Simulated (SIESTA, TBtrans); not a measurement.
**Transport through 1,5-naphthalenedithiolate between adatoms on two Au(111) faces, 3 x 3 cell**

Which level of theory is enough for the transmission of 1,5-naphthalenedithiolate between adatoms on two Au(111) faces, 3 x 3 cell? The current runs along the third cell vector; the first and last atoms are layers of the leads.

Program: SIESTA 5.4.2 and TBtrans 5.4.2. Level of theory: PBE, numerical atomic orbitals (DZP), PseudoDojo norm-conserving files converted to PSML; other levels are named step by step, in the first sound run; inputs show where later runs differ. Results are calculated unless marked as measured.

## 1. Starting point

The cell holds 92 atoms: 74 Au, 2 S, 6 H and 10 C. Cell: a = 8.846 Å, b = 8.846 Å, c = 30.742 Å, α = 90.0°, β = 90.0°, γ = 60.0°. Regions: left electrode layer, 27 atoms (27 Au); scattering region, 38 atoms (20 Au, 2 S, 6 H and 10 C); right electrode layer, 27 atoms (27 Au). The structure's axis is c.

## 2. The electrode

First the electrode alone: a periodic run of one principal layer, saved for the self-energies. Its Fermi level is the reference for all that follows.

ELEC.fdf reads:

```
SystemLabel ELEC
NumberOfAtoms 27
NumberOfSpecies 4
%block ChemicalSpeciesLabel
  1 79 Au
  2 16 S
  3 1 H
  4 6 C
%endblock ChemicalSpeciesLabel
LatticeConstant 1.0 Ang
%block LatticeVectors
  8.845906 0.000000 0.000000
  4.422953 7.660779 0.000000
  0.000000 0.000000 7.222652
%endblock LatticeVectors
AtomicCoordinatesFormat Ang
%block AtomicCoordinatesAndAtomicSpecies
  0.000000 0.000000 1.203775 1
  1.474318 2.553593 1.203775 1
  2.948635 5.107186 1.203775 1
  2.948635 0.000000 1.203775 1
  4.422953 2.553593 1.203775 1
  5.897271 5.107186 1.203775 1
  5.897271 0.000000 1.203775 1
  7.371588 2.553593 1.203775 1
  8.845906 5.107186 1.203775 1
  1.474318 0.851198 3.611326 1
  2.948635 3.404791 3.611326 1
  4.422953 5.958384 3.611326 1
  4.422953 0.851198 3.611326 1
  5.897271 3.404791 3.611326 1
  7.371588 5.958384 3.611326 1
  7.371588 0.851198 3.611326 1
  8.845906 3.404791 3.611326 1
  10.320223 5.958384 3.611326 1
  2.948635 1.702395 6.018877 1
  4.422953 4.255988 6.018877 1
  5.897271 6.809581 6.018877 1
  5.897271 1.702395 6.018877 1
  7.371588 4.255988 6.018877 1
  8.845906 6.809581 6.018877 1
  8.845906 1.702395 6.018877 1
  10.320223 4.255988 6.018877 1
  11.794541 6.809581 6.018877 1
%endblock AtomicCoordinatesAndAtomicSpecies
XC.Functional GGA
XC.Authors PBE
PAO.BasisSize DZP
PAO.EnergyShift 0.01 Ry
PAO.SplitNorm 0.15
Mesh.Cutoff 300 Ry
ElectronicTemperature 300 K
Spin non-polarized
MaxSCFIterations 200
SCF.MustConverge true
SCF.DM.Tolerance 0.0001
SCF.H.Tolerance 0.001 eV
SCF.Mixer.Method Pulay
SCF.Mixer.Weight 0.05
SCF.Mixer.History 10
WriteMullikenPop 1
%block kgrid.MonkhorstPack
  4 0 0 0.0
  0 4 0 0.0
  0 0 14 0.0
%endblock kgrid.MonkhorstPack
Diag.ParallelOverK true
TS.HS.Save true
TS.DE.Save true
```

On the command line:

```console
$ OMP_NUM_THREADS=1 mpirun -n 4 siesta ELEC.fdf > dzp.lead.out
```

The program printed:

```text
[set-up: chosen lines alone; mixer, timer, moment and ruler lines and repeats of a warning are left out throughout]
                           *  WELCOME TO SIESTA  *
reinit: Reading from file ELEC.fdf
reinit: System Label: ELEC
Semicore shell(s) with  8 electrons included in the valence for Au
%block PAO.Basis                 # Define Basis set
# WARNING: This information might be incomplete!
Au                    5                    # Species label, number of l-shells
 n=5   0   1                         # n, l, Nzeta
   2.437
   1.000
 n=6   0   2                         # n, l, Nzeta
   6.130      4.444
   1.000      1.000
 n=5   1   1                         # n, l, Nzeta
   2.867
   1.000
 n=6   1   1                         # n, l, Nzeta
   6.130
   1.000
 n=5   2   2                         # n, l, Nzeta
   4.668      3.122
   1.000      1.000
S                     2                    # Species label, number of l-shells
 n=3   0   2                         # n, l, Nzeta
   4.449      3.085
   1.000      1.000
 n=3   1   2 P   1                   # n, l, Nzeta, Polarization, NzetaPol
   5.501      3.851
   1.000      1.000
H                     1                    # Species label, number of l-shells
 n=1   0   2 P   1                   # n, l, Nzeta, Polarization, NzetaPol
   5.233      3.529
   1.000      1.000
C                     2                    # Species label, number of l-shells
 n=2   0   2                         # n, l, Nzeta
   4.484      3.048
   1.000      1.000
 n=2   1   2 P   1                   # n, l, Nzeta, Polarization, NzetaPol
   5.436      3.692
   1.000      1.000
%endblock PAO.Basis
siesta: System type = bulk
initatomlists: Number of atoms, orbitals, and projectors:     27   513   675
redata: Spin configuration                          = none
redata: Mesh Cutoff                                 =   300.0000 Ry
redata: Max. number of SCF Iter                     =      200
Total number of electrons:   513.000000
siesta: k-grid: Number of k-points = 124
Attempting to read DM from file... Failed...
InitMesh: MESH = 80 x 80 x 80 = 512000
InitMesh: Mesh cutoff (required, used) =   300.000   301.395 Ry
[...]
iscf     Eharris(eV)        E_KS(eV)     FreeEng(eV)     dDmax    Ef(eV) dHmax(eV)
   scf:    1  -108627.005085  -108759.407909  -108759.448964  1.796324  0.653290 11.994354
   scf:    2  -108798.777836  -108779.452378  -108779.488144  0.102115  0.378191 10.612743
   scf:    3  -108880.735139  -108849.945371  -108849.964465  0.660068 -1.448376  0.142286
   scf:    4  -108849.634711  -108849.823436  -108849.842462  0.023311 -1.532359  0.323848
   scf:    5  -108850.010333  -108849.955960  -108849.975327  0.023031 -1.576852  0.017772
   scf:    6  -108849.952146  -108849.954260  -108849.973635  0.001947 -1.564589  0.047842
   scf:    7  -108849.957882  -108849.956253  -108849.975537  0.001714 -1.565677  0.022636
   scf:    8  -108849.956871  -108849.956821  -108849.976017  0.002045 -1.568206  0.010495
mix: Pulay -- inversion failed, > SVD [rank/size] 3 / 7
   scf:    9  -108849.956893  -108849.956868  -108849.976076  0.000442 -1.566187  0.001778
   scf:   10  -108849.956864  -108849.956866  -108849.976079  0.000090 -1.566223  0.000473
SCF Convergence by DM+H criterion
max |DM_out - DM_in|         :     0.0000899296
max |H_out - H_in|      (eV) :     0.0004730189
SCF cycle converged after 10 iterations
[...]
siesta: E_KS(eV) =          -108849.9569
[...]
Max    0.017453    constrained
[...]
siesta: Final energy (eV):
siesta:  Band Struct. =  -16898.982549
siesta:       Kinetic =   31191.780470
siesta:       Hartree =   19979.681488
siesta:         Edftu =       0.000000
siesta:       Eso     =       0.000000
siesta:    Ext. field =       0.000000
siesta:         Exch. =  -18010.371969
siesta:         Corr. =   -1113.691169
siesta:     Bulk bias =       0.000000
siesta:   Exch.-corr. =  -19124.063138
siesta:  Ion-electron =  -74327.798215
siesta:       Ion-ion =  -66569.557471
siesta:       Ekinion =       0.000000
siesta: D3 dispersion =       0.000000
siesta:         Total = -108849.956866
siesta:         Fermi =      -1.566223
[...]
WARNING: BASIS_ENTHALPY and BASIS_HARRIS_ENTHALPY files are deprecated. They will be removed in future releases.
[...]
Mulliken Atomic Populations:
Atom #   charge [q] valence [e]  Species
     1    -0.000243   19.000243  Au
     2     0.000006   18.999994  Au
     3     0.000006   18.999994  Au
     4     0.000006   18.999994  Au
     5     0.000020   18.999980  Au
     6     0.000006   18.999994  Au
     7     0.000006   18.999994  Au
     8     0.000006   18.999994  Au
     9    -0.000070   19.000070  Au
    10     0.000094   18.999906  Au
    11     0.000011   18.999989  Au
    12     0.000094   18.999906  Au
    13     0.000011   18.999989  Au
    14     0.000011   18.999989  Au
    15     0.000065   18.999935  Au
    16     0.000094   18.999906  Au
    17     0.000065   18.999935  Au
    18     0.000065   18.999935  Au
    19    -0.000007   19.000007  Au
    20    -0.000007   19.000007  Au
    21    -0.000100   19.000100  Au
    22    -0.000007   19.000007  Au
    23     0.000023   18.999977  Au
    24     0.000023   18.999977  Au
    25    -0.000100   19.000100  Au
    26     0.000022   18.999978  Au
    27    -0.000100   19.000100  Au
--------------------
 Total     0.000000
[...]
Job completed
Job completed
```

Wall time 3.1 min (4 MPI ranks of Arm Neoverse V1, shared host); peak memory 1.1 GiB.

Numbers from this step:

```yaml
free_energy: -108849.9761 eV
fermi_energy: -1.566 eV
orbitals: 513
largest_coupling_past_the_next_principal_layer: 0 eV
```

SIESTA lists orbital radii in bohr. The longest on the lead's atoms, 6.13 bohr, is 3.24 Å, so two such orbitals overlap up to 6.49 Å; the nearest atoms of layers two apart are 9.78 Å apart. The projectors of the pseudopotentials let the Hamiltonian reach a little farther than the overlap.

The open system couples each principal layer to its neighbours alone. The stored Hamiltonian has no element past the next layer.

## 3. Self-consistent junction, 0 V, case PBE, DZP

This step: PBE, numerical atomic orbitals (DZP), PseudoDojo norm-conserving files converted to PSML; periodic run of the junction (SIESTA 5.4.2).

The junction runs as a periodic cell, and its Hamiltonian is saved for the transmission.

DEV.fdf reads:

```
SystemLabel DEV
NumberOfAtoms 92
NumberOfSpecies 4
%block ChemicalSpeciesLabel
  1 79 Au
  2 16 S
  3 1 H
  4 6 C
%endblock ChemicalSpeciesLabel
LatticeConstant 1.0 Ang
%block LatticeVectors
  8.845906 0.000000 0.000000
  4.422953 7.660779 0.000000
  0.000000 0.000000 30.741782
%endblock LatticeVectors
AtomicCoordinatesFormat Ang
%block AtomicCoordinatesAndAtomicSpecies
  0.000000 0.000000 1.203775 1
  1.474318 2.553593 1.203775 1
  2.948635 5.107186 1.203775 1
  2.948635 0.000000 1.203775 1
  4.422953 2.553593 1.203775 1
  5.897271 5.107186 1.203775 1
  5.897271 0.000000 1.203775 1
  7.371588 2.553593 1.203775 1
  8.845906 5.107186 1.203775 1
  1.474318 0.851198 3.611326 1
  2.948635 3.404791 3.611326 1
  4.422953 5.958384 3.611326 1
  4.422953 0.851198 3.611326 1
  5.897271 3.404791 3.611326 1
  7.371588 5.958384 3.611326 1
  7.371588 0.851198 3.611326 1
  8.845906 3.404791 3.611326 1
  10.320223 5.958384 3.611326 1
  2.948635 1.702395 6.018877 1
  4.422953 4.255988 6.018877 1
  5.897271 6.809581 6.018877 1
  5.897271 1.702395 6.018877 1
  7.371588 4.255988 6.018877 1
  8.845906 6.809581 6.018877 1
  8.845906 1.702395 6.018877 1
  10.320223 4.255988 6.018877 1
  11.794541 6.809581 6.018877 1
  4.422953 2.553593 8.185672 1
  4.698878 0.662696 9.553413 2
  6.883928 1.842169 10.814677 3
[... 56 atom lines left out ...]
  5.897271 1.702395 29.538007 1
  7.371588 4.255988 29.538007 1
  8.845906 6.809581 29.538007 1
  8.845906 1.702395 29.538007 1
  10.320223 4.255988 29.538007 1
  11.794541 6.809581 29.538007 1
%endblock AtomicCoordinatesAndAtomicSpecies
XC.Functional GGA
XC.Authors PBE
PAO.BasisSize DZP
PAO.EnergyShift 0.01 Ry
PAO.SplitNorm 0.15
Mesh.Cutoff 300 Ry
ElectronicTemperature 300 K
Spin non-polarized
MaxSCFIterations 200
SCF.MustConverge true
SCF.DM.Tolerance 0.0001
SCF.H.Tolerance 0.001 eV
SCF.Mixer.Method Pulay
SCF.Mixer.Weight 0.05
SCF.Mixer.History 10
WriteMullikenPop 1
%block kgrid.MonkhorstPack
  4 0 0 0.0
  0 4 0 0.0
  0 0 2 0.0
%endblock kgrid.MonkhorstPack
%block TS.Elecs
  Left
  Right
%endblock TS.Elecs
%block TS.Elec.Left
  HS ELEC.TSHS
  chemical-potential Left
  semi-inf-direction -A3
  electrode-position 1
  bulk false
  Eta 0.0001 eV
  Out-of-core true
  tbt.Out-of-core false
%endblock TS.Elec.Left
%block TS.Elec.Right
  HS ELEC.TSHS
  chemical-potential Right
  semi-inf-direction +A3
  electrode-position end -1
  bulk false
  Eta 0.0001 eV
  Out-of-core true
  tbt.Out-of-core false
%endblock TS.Elec.Right
%block TS.ChemPots
  Left
  Right
%endblock TS.ChemPots
%block TS.ChemPot.Left
  mu V/2
  contour.eq
    begin
      C-Left
      T-Left
    end
%endblock TS.ChemPot.Left
%block TS.Contour.C-Left
  part circle
  from -130.0 eV + V/2 to -10 kT + V/2
  points 40
  method g-legendre
%endblock TS.Contour.C-Left
%block TS.Contour.T-Left
  part tail
  from prev to inf
  points 10
  method g-fermi
%endblock TS.Contour.T-Left
%block TS.ChemPot.Right
  mu -V/2
  contour.eq
    begin
      C-Right
      T-Right
    end
%endblock TS.ChemPot.Right
%block TS.Contour.C-Right
  part circle
  from -130.0 eV - V/2 to -10 kT - V/2
  points 40
  method g-legendre
%endblock TS.Contour.C-Right
%block TS.Contour.T-Right
  part tail
  from prev to inf
  points 10
  method g-fermi
%endblock TS.Contour.T-Right
TS.Elecs.Neglect.Principal true
TS.Contours.Eq.Pole 2.5 eV
%block TS.Contours.nEq
  neq
%endblock TS.Contours.nEq
%block TS.Contour.nEq.neq
  part line
  from -|V|/2 - 5 kT to |V|/2 + 5 kT
  delta 0.02 eV
  method mid-rule
%endblock TS.Contour.nEq.neq
SaveElectrostaticPotential true
DM.UseSaveDM true
SolutionMethod diagon
TS.HS.Save true
```

On the command line:

```console
$ OMP_NUM_THREADS=1 mpirun -n 4 siesta DEV.fdf > dzp.scf0.out
```

The program printed:

```text
[set-up: chosen lines alone; mixer, timer, moment and ruler lines and repeats of a warning are left out throughout]
                           *  WELCOME TO SIESTA  *
reinit: Reading from file DEV.fdf
reinit: System Label: DEV
Semicore shell(s) with  8 electrons included in the valence for Au
# WARNING: This information might be incomplete!
siesta: System type = bulk
initatomlists: Number of atoms, orbitals, and projectors:     92  1592  1996
redata: Spin configuration                          = none
redata: Mesh Cutoff                                 =   300.0000 Ry
redata: Max. number of SCF Iter                     =      200
Total number of electrons:  1464.000000
siesta: k-grid: Number of k-points = 23
Attempting to read DM from file... Failed...
InitMesh: MESH = 80 x 80 x 324 = 2073600
InitMesh: Mesh cutoff (required, used) =   300.000   301.395 Ry
[...]
iscf     Eharris(eV)        E_KS(eV)     FreeEng(eV)     dDmax    Ef(eV) dHmax(eV)
   scf:    1  -296755.371395  -299315.345247  -299315.402794  1.918210  0.024978116.256583
   scf:    2  -287298.916736  -296860.360420  -296860.452039  1.885321 -0.924660194.362461
   scf:    3  -298878.361183  -300316.590299  -300316.678149  1.642082 -0.890682 46.314179
   scf:    4  -300611.502474  -300489.939163  -300490.041197  0.242193 -1.394354 22.541200
   scf:    5  -300638.929700  -300577.972074  -300578.088218  0.247931 -2.014102  7.336127
   scf:    6  -300210.303720  -300491.443143  -300491.507579  1.482519 -2.775102 41.755949
   scf:    7  -300443.821379  -300468.050067  -300468.114254  0.068314 -2.811784 44.826206
   scf:    8  -300663.063819  -300644.205511  -300644.281505  1.382078 -2.723832  3.078060
   scf:    9  -300642.013804  -300644.467535  -300644.533067  0.103075 -2.699033  3.974025
   scf:   10  -300645.816650  -300645.776511  -300645.847767  0.073334 -2.766995  1.078663
   scf:   11  -300641.737565  -300644.598730  -300644.671998  0.100013 -2.762851  4.097190
   scf:   12  -300646.240630  -300645.525949  -300645.598487  0.032627 -2.749315  2.837276
   scf:   13  -300646.211568  -300646.186072  -300646.254433  0.074299 -2.738848  0.289995
   scf:   14  -300646.190960  -300646.193186  -300646.261984  0.006411 -2.744925  0.301050
   scf:   15  -300646.002459  -300646.147358  -300646.214581  0.023413 -2.739625  0.853831
   scf:   16  -300646.175949  -300646.163002  -300646.230951  0.005234 -2.742383  0.778496
   scf:   17  -300646.162537  -300646.205873  -300646.275971  0.025605 -2.749531  0.272697
   scf:   18  -300646.211763  -300646.212599  -300646.282126  0.007146 -2.747835  0.054710
   scf:   19  -300646.202524  -300646.209062  -300646.278341  0.004247 -2.747972  0.224913
   scf:   20  -300646.214899  -300646.213357  -300646.283249  0.006138 -2.751191  0.054881
   scf:   21  -300646.209986  -300646.212522  -300646.282730  0.003991 -2.752619  0.101612
   scf:   22  -300646.213811  -300646.213325  -300646.283434  0.001531 -2.752595  0.039765
   scf:   23  -300646.213539  -300646.213480  -300646.283565  0.000761 -2.753345  0.004974
   scf:   24  -300646.213484  -300646.213483  -300646.283573  0.000169 -2.753957  0.005704
   scf:   25  -300646.213433  -300646.213463  -300646.283580  0.000300 -2.755001  0.007671
   scf:   26  -300646.213492  -300646.213492  -300646.283577  0.000544 -2.755430  0.011640
   scf:   27  -300646.213456  -300646.213480  -300646.283589  0.000286 -2.755537  0.001480
   scf:   28  -300646.213480  -300646.213480  -300646.283589  0.000037 -2.755595  0.000931
SCF Convergence by DM+H criterion
max |DM_out - DM_in|         :     0.0000366455
max |H_out - H_in|      (eV) :     0.0009305671
SCF cycle converged after 28 iterations
[...]
siesta: E_KS(eV) =          -300646.2135
[...]
Max    1.813724    constrained
[...]
[... cut ...]
[...]
siesta: Final energy (eV):
siesta:  Band Struct. =  -48399.231848
siesta:       Kinetic =   86926.137513
siesta:       Hartree =  767470.734283
siesta:         Edftu =       0.000000
siesta:       Eso     =       0.000000
siesta:    Ext. field =       0.000000
siesta:         Exch. =  -50102.207368
siesta:         Corr. =   -3113.968130
siesta:     Bulk bias =       0.000000
siesta:   Exch.-corr. =  -53216.175499
siesta:  Ion-electron =-1631797.734860
siesta:       Ion-ion =  529970.825083
siesta:       Ekinion =       0.000000
siesta: D3 dispersion =       0.000000
siesta:         Total = -300646.213480
siesta:         Fermi =      -2.755595
[...]
WARNING: BASIS_ENTHALPY and BASIS_HARRIS_ENTHALPY files are deprecated. They will be removed in future releases.
[...]
dhscf: Vacuum level (max, mean) =    1.994995    1.798587 eV
[...]
Job completed
Job completed
```

The job ended after 54 min (4 MPI ranks; peak memory 1.8 GiB).

Numbers from this step:

```yaml
free_energy: -300646.2836 eV
fermi_energy: -2.756 eV
orbitals: 1592
```

This run is periodic; the leads' self-energies come in only at the next step. The largest force on an atom between the electrode layers is 2.0 eV/Å, so this geometry lies well off its minimum at this level.

(Continued in part 2 of 2.)

[Logs are printed without paths, hosts, clocks, repeated set-up lines and the standing remarks that a program may print on its own settings, such as how far it seeks lower states.]

[Hosts, paths, dates, database ids (printed as entryN), source tags and the programs' standing remarks are cut or masked in the printed files.]

[The hand estimate by Mott's formula is printed only where it lies within 25 % of the full integral.]
